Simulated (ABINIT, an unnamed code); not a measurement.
# LiBeH3 (Pm-3m): response to strain, field and displacements

How stiff is LiBeH3 (Pm-3m), and how do its ions respond?

Calculated with ABINIT 10.8.3; DFT LDA, scalar-relativistic, plane waves, PseudoDojo norm-conserving pseudopotentials.

Report form: the programs' logs are mostly left out.

The structure was built from a prototype and need not be the compound's stable phase.

## (1) The structure

It takes space group Pm-3m (No. 221, cubic). Conventional cell: a = 3.121 Å, b = 3.121 Å, c = 3.121 Å, α = 90.00°, β = 90.00°, γ = 90.00°. Nearest to Li lie 12 H at 2.21 Å. Be has 6 H at 1.56 Å nearest. Nearest to H lie 2 Be at 1.56 Å. Farther neighbours are not listed.

## (2) Relaxation

The harmonic expansion needs vanishing forces, and a free crystal bears no stress, so cell and atoms are brought to rest. Stress is more sensitive to the basis than forces are: the last 3 Ha under the cutoff are smoothed with ecutsm.

The starting cell comes from a relaxation made beforehand in the unnamed code (LDA, PseudoDojo NC).

Contents of relax.abi:

```
# relaxation
ionmov 2
optcell 2
dilatmx 1.08
ntime 40
tolmxf 1.0d-05
tolvrs 1.0d-14
prtwf 0
prtden 0
chksymtnons 0

# basis, mesh and filling
ecut 47.0
ecutsm 3.0
ngkpt 8 8 8
nshiftk 1
shiftk 0.0 0.0 0.0
istwfk *1
occopt 1
nband 5
nstep 100
diemac 9.0
prtebands 0
prtgsr 0
useylm 1

# cell and atoms
acell 3*1.0 Angstrom
rprim 
    3.121270277 0.0 0.0
    0.0 3.121270277 0.0
    0.0 0.0 3.121270277
ntypat 3
znucl 3 4 1
natom 5
typat 1 2 3 3 3
xred 
    0.0 0.0 0.0
    0.5 0.5 0.5
    0.5 0.5 0.0
    0.5 0.0 0.5
    0.0 0.5 0.5
pp_dirpath "./pseudo"
pseudos "Li.upf, Be.upf, H.upf"
```

The run is started by

```bash
> OMP_NUM_THREADS=1 mpirun -n 4 abinit relax.abi > relax.log
```

Little changed from the start: no atom moved by 0.005 Å and no cell edge by 0.1 %.

Read from the output:

```
volume per atom : 6.081 Å³
pressure        : 2.87e-7 GPa
```

## (3) Self-consistent run for the response

First-order wavefunctions inherit every error of the ground state, hence the very tight tolvrs. The mesh is shifted off Γ, since shifted meshes converge sums over the zone faster. ecutsm smooths the kinetic energy at the cutoff, which the strain response needs since the basis changes with the cell.

Contents of gs.abi:

```
# ground state
tolvrs 1.0d-16
prtden 1
prtwf 1

# basis, mesh and filling
ecut 47.0
ecutsm 3.0
ngkpt 8 8 8
nshiftk 1
shiftk 0.5 0.5 0.5
istwfk *1
occopt 1
nband 5
nstep 100
diemac 9.0
prtebands 0
prtgsr 0
useylm 1

# cell and atoms
acell 3*1.0 Angstrom
rprim 
    3.121181566 0.0 0.0
    0.0 3.121181566 0.0
    0.0 0.0 3.121181566
ntypat 3
znucl 3 4 1
natom 5
typat 1 2 3 3 3
xred 
    0.0 0.0 0.0
    0.5 0.5 0.5
    0.5 0.5 0.0
    0.5 0.0 0.5
    0.0 0.5 0.5
pp_dirpath "./pseudo"
pseudos "Li.upf, Be.upf, H.upf"
```

The run is started by

```bash
> OMP_NUM_THREADS=1 mpirun -n 4 abinit gs.abi > gs.log
```

Read from the output:

| Quantity | Value |
| --- | --- |
| pressure | -0.05130 GPa |

The cell stands at -0.051 GPa, close enough for phonons.

## (4) Empty bands

Empty bands on the ground state's density check that the gap assumed so far is there in this cell.

Contents of gap.abi:

```
# empty bands on the ground state's density
iscf -2
getden_filepath "gso_DEN"
tolwfr 1.0d-12
nbdbuf 2
prtwf 0

# basis, mesh and filling
ecut 47.0
ecutsm 3.0
ngkpt 8 8 8
nshiftk 1
shiftk 0.0 0.0 0.0
istwfk *1
occopt 1
nband 9
nstep 100
diemac 9.0
prtebands 0
prtgsr 0
useylm 1

# cell and atoms
acell 3*1.0 Angstrom
rprim 
    3.121181566 0.0 0.0
    0.0 3.121181566 0.0
    0.0 0.0 3.121181566
ntypat 3
znucl 3 4 1
natom 5
typat 1 2 3 3 3
xred 
    0.0 0.0 0.0
    0.5 0.5 0.5
    0.5 0.5 0.0
    0.5 0.0 0.5
    0.0 0.5 0.5
pp_dirpath "./pseudo"
pseudos "Li.upf, Be.upf, H.upf"
```

The run is started by

```bash
> OMP_NUM_THREADS=1 mpirun -n 4 abinit gap.abi > gap.log
```

This step gave:

```
gap on the k-mesh : 1.210 eV
```

In this cell the gap on the mesh is 1.2 eV, indirect (smallest direct 2.9 eV), so fixed occupations hold.

## (5) Linear response at Γ

The derivative of the wavefunctions by k comes first, since the response to a field is built on it; then the field and the displacements that symmetry doesn't supply are solved at q = 0. Strain perturbations add the elastic tensor; with an inversion centre the piezoelectric one vanishes.

It reads the wavefunctions written in step 3.

Contents of dfpt_gamma.abi:

```
ndtset 2

# common to the responses
getwfk_filepath "gso_WFK"
kptopt 2
nqpt 1
qpt 0.0 0.0 0.0
asr 0
chneut 0

# d/dk
rfelfd1 2
rfdir1 1 1 1
iscf1 -3
tolwfr1 1.0d-20

# displacements, field, strain
rfphon2 1
rfatpol2 1 5
rfdir2 1 1 1
rfelfd2 3
getddk2 1
rfstrs2 3
tolvrs2 1.0d-10
prtwf2 0

# basis, mesh and filling
ecut 47.0
ecutsm 3.0
ngkpt 8 8 8
nshiftk 1
shiftk 0.5 0.5 0.5
istwfk *1
occopt 1
nband 5
nstep 100
diemac 9.0
prtebands 0
prtgsr 0
useylm 1

# cell and atoms
acell 3*1.0 Angstrom
rprim 
    3.121181566 0.0 0.0
    0.0 3.121181566 0.0
    0.0 0.0 3.121181566
ntypat 3
znucl 3 4 1
natom 5
typat 1 2 3 3 3
xred 
    0.0 0.0 0.0
    0.5 0.5 0.5
    0.5 0.5 0.0
    0.5 0.0 0.5
    0.0 0.5 0.5
pp_dirpath "./pseudo"
pseudos "Li.upf, Be.upf, H.upf"
```

The run is started by

```bash
> OMP_NUM_THREADS=1 mpirun -n 4 abinit dfpt_gamma.abi > dfpt_gamma.log
```

This step gave:

| Property | Result |
| --- | --- |
| miss of the charge sum rule | 0.03162 e |
| largest acoustic frequency at the zone centre before the sum rule | 0.33 cm⁻¹ |
| highest optical zone-centre mode (no LO-TO term) | 1448 cm⁻¹ |
| lowest optical zone-centre mode | 119.0 cm⁻¹ |
| mean high-frequency dielectric constant | 6.440 |
| largest Born charge in size (third of the trace) | 2.135 e |

Born charge (rows field, columns displacement), before the sum rule (e), principal values of the symmetric part by kind of site:

```csv
atom,atoms with these values,low,middle,high,mean
Li1,1,1.24,1.24,1.24,1.24
Be2,1,2.13,2.13,2.13,2.13
H3,3,-1.91,-0.72,-0.72,-1.11
```

In full for Li1:

```
1.24 0.00 0.00
0.00 1.24 0.00
0.00 0.00 1.24
```

High-frequency dielectric tensor:

```
6.44 0.00 0.00
0.00 6.44 0.00
0.00 0.00 6.44
```

The acoustic modes at Γ come out as far as 0.3 cm⁻¹ from zero, where they should vanish, a small numerical error; the Born charges miss their sum rule by 0.032 e, which is fair.

## (6) Modes with the sum rule

anaddb reads the merged derivatives, imposes the acoustic sum rule and charge neutrality, and adds the LO-TO term along chosen directions. Relaxed-ion constants follow from the clamped ones, the internal strain and the force constants.

Contents of anaddb.abi:

```
ddb_filepath "gamma_DDB"
output_file "anaddb.abo"
outdata_prefix "anaddb"
asr 1
chneut 1
enunit 2
eivec 1
nph1l 1
qph1l 0.0 0.0 0.0 1.0
dieflag 3
nph2l 3
qph2l 
    1.0 0.0 0.0 0.0
    0.0 0.0 1.0 0.0
    1.0 1.0 1.0 0.0
elaflag 3
instrflag 1
```

Contents of mrgddb.in:

```
gamma_DDB
merged
2
dfpt_gammao_DS2_DDB
gso_DDB
```

The run is started by

```bash
> mrgddb < mrgddb.in > mrgddb.log
> OMP_NUM_THREADS=1 anaddb anaddb.abi > anaddb.log
```

This step gave:

```yaml
mean_static_dielectric_constant: 92.97
highest_mode_moved_by_the_lo_to_term: 1676 cm⁻¹
```

No LO-TO term; unit eigenvectors of the mass-weighted matrix, from anaddb's displacements. Modes at Γ, with each element's share of the kinetic energy:

```csv
mode,frequency (cm⁻¹),symmetry,Li %,Be %,H %
1,0.0,acoustic,37,47,16
2,0.0,acoustic,37,47,16
3,0.0,acoustic,37,47,16
4,119.0,T1u,62,21,17
5,119.0,T1u,62,21,17
6,119.0,T1u,62,21,17
7,586.6,T1u,1,31,68
8,586.6,T1u,1,31,68
9,586.6,T1u,1,31,68
10,811.6,T2u,0,0,100
11,811.6,T2u,0,0,100
12,811.6,T2u,0,0,100
13,1447.8,T1u,0,1,99
14,1447.8,T1u,0,1,99
15,1447.8,T1u,0,1,99
```

Displacements in mode 5 (119.0 cm⁻¹), the largest set to 1:
```
Li1  0.00  1.00  0.00
Be2  0.00 -0.51  0.00
H3   0.00 -0.83  0.00
H4   0.00 -0.67  0.00
H5   0.00 -0.83  0.00
```

Displacements in mode 14 (1447.8 cm⁻¹), the largest set to 1:
```
Li1  0.00  0.00  0.00
Be2  0.00 -0.03  0.00
H3   0.00 -0.34  0.00
H4   0.00  1.00  0.00
H5   0.00 -0.34  0.00
```

Trace of the oscillator strength, degenerate modes summed. Infrared lines, with heights relative to the strongest:

```csv
position (cm⁻¹),lines merged,"IR intensity, relative"
119,3,21
587,3,100
812,3,0.0
1448,3,61
```

Static dielectric tensor (ions relaxed, fixed cell):

```
92.97  0.00  0.00
 0.00 92.97  0.00
 0.00  0.00 92.97
```

C, clamped ions (GPa):

```
122.3  41.1  41.1   0.0   0.0   0.0
 41.1 122.3  41.1   0.0   0.0   0.0
 41.1  41.1 122.3   0.0   0.0   0.0
  0.0   0.0   0.0  61.6   0.0   0.0
  0.0   0.0   0.0   0.0  61.6   0.0
  0.0   0.0   0.0   0.0   0.0  61.6
```

C, relaxed ions (GPa):

```
122.3  41.1  41.1   0.0   0.0   0.0
 41.1 122.3  41.1   0.0   0.0   0.0
 41.1  41.1 122.3   0.0   0.0   0.0
  0.0   0.0   0.0  61.6   0.0   0.0
  0.0   0.0   0.0   0.0  61.6   0.0
  0.0   0.0   0.0   0.0   0.0  61.6
```

The rule moves no optical mode by more than 0.1 cm⁻¹.

## (7) Finite strains in the unnamed code

Finite strains of the cell give the same constants by another road.

This step: DFT LDA, scalar-relativistic, plane waves, PseudoDojo norm-conserving pseudopotentials (unnamed code).

Contents of input.yaml:

```yaml
crystal:
  lattice:
    - [3.1211815663, 0.0, 0.0]
    - [0.0, 3.1211815663, 0.0]
    - [0.0, 0.0, 3.1211815663]
  atoms:
    - { symbol: Li, position: [0.0, 0.0, 0.0] }
    - { symbol: Be, position: [0.5, 0.5, 0.5] }
    - { symbol: H, position: [0.5, 0.5, 0.0] }
    - { symbol: H, position: [0.5, 0.0, 0.5] }
    - { symbol: H, position: [0.0, 0.5, 0.5] }
kpoints:
  mp_grid: { grid: [8, 8, 8] }
hamiltonian:
  xc: lda
  pseudopotentials: { kind: nc, accuracy: standard }
scf:
  occupations: { method: fixed }
output:
  forces: true
  stress: true
  eigenvalues: true
basis:
  ecutwfc: 1278.935
elastic:
  mode: relaxed_ion
```

The run is started by

```bash
> dft run input.yaml --threads 4 --pin off --max-ram 8192MiB --backend cpu --events-out ev --progress --plain --runs-dir out
```

The job ended after 12 s (4 threads; peak memory 0.43 GiB).

Numbers from this step:

```yaml
pressure: 0.006361 GPa
gap_on_the_k_mesh: 1.207 eV
```

The Voigt bulk modulus by finite strains is 68.34 GPa.

## (8) Side by side

The two runs side by side. Further quantities:

```csv
quantity,ABINIT,unnamed code
C11 (GPa),122.3,124.2
C12 (GPa),41.09,40.4
C13 (GPa),41.09,40.4
C22 (GPa),122.3,124.2
C23 (GPa),41.09,40.4
C33 (GPa),122.3,124.2
C44 (GPa),61.57,61.51
C55 (GPa),61.57,61.51
C66 (GPa),61.57,61.51
```

## (9) Summary of results

* space group after relaxation: Pm-3m
* volume per atom: 6.08 Å³
* highest optical zone-centre mode (no LO-TO term): 1448 cm⁻¹
* lowest optical zone-centre mode: 119.0 cm⁻¹
* highest mode moved by the LO-TO term: 1676 cm⁻¹
* mean high-frequency dielectric constant: 6.44
* largest Born charge in size (third of the trace): 2.13 e
* mean static dielectric constant: 93.0
* C11, C33, C44, C12 (relaxed ions): 122.3, 122.3, 61.57, 41.09 GPa
* imaginary optical modes at the zone centre (no q mesh in this session): none

LiBeH3 (Pm-3m) has a bulk modulus of 68.17 GPa (Voigt mean, relaxed ions). With an inversion centre the piezoelectric tensor vanishes by symmetry. At the LDA level the optical modes of LiBeH3 (Pm-3m) at the zone centre (no LO-TO term) run from 119 to 1448 cm⁻¹. Along the directions run, the highest mode that the macroscopic field moves lies at 1676 cm⁻¹. Lattice motion raises the mean dielectric constant from 6.440 to 92.97. Clamped and relaxed constants agree within 0.5 GPa. Strain response and finite strains agree within 1.5 % of the largest constant. These are harmonic frequencies at zero temperature: anharmonic shifts and linewidths and thermal expansion are left out. The structure is a hypothetical one, built on a prototype.

[Host names and launcher messages were left out of these logs when they were recorded.]

[Logs are printed without paths, hosts, clocks, repeated set-up lines and the standing remarks that a program may print on its own settings, such as how far it seeks lower states.]

[Hosts, paths, dates, database ids (printed as entryN), source tags and the programs' standing remarks are cut or masked in the printed files.]
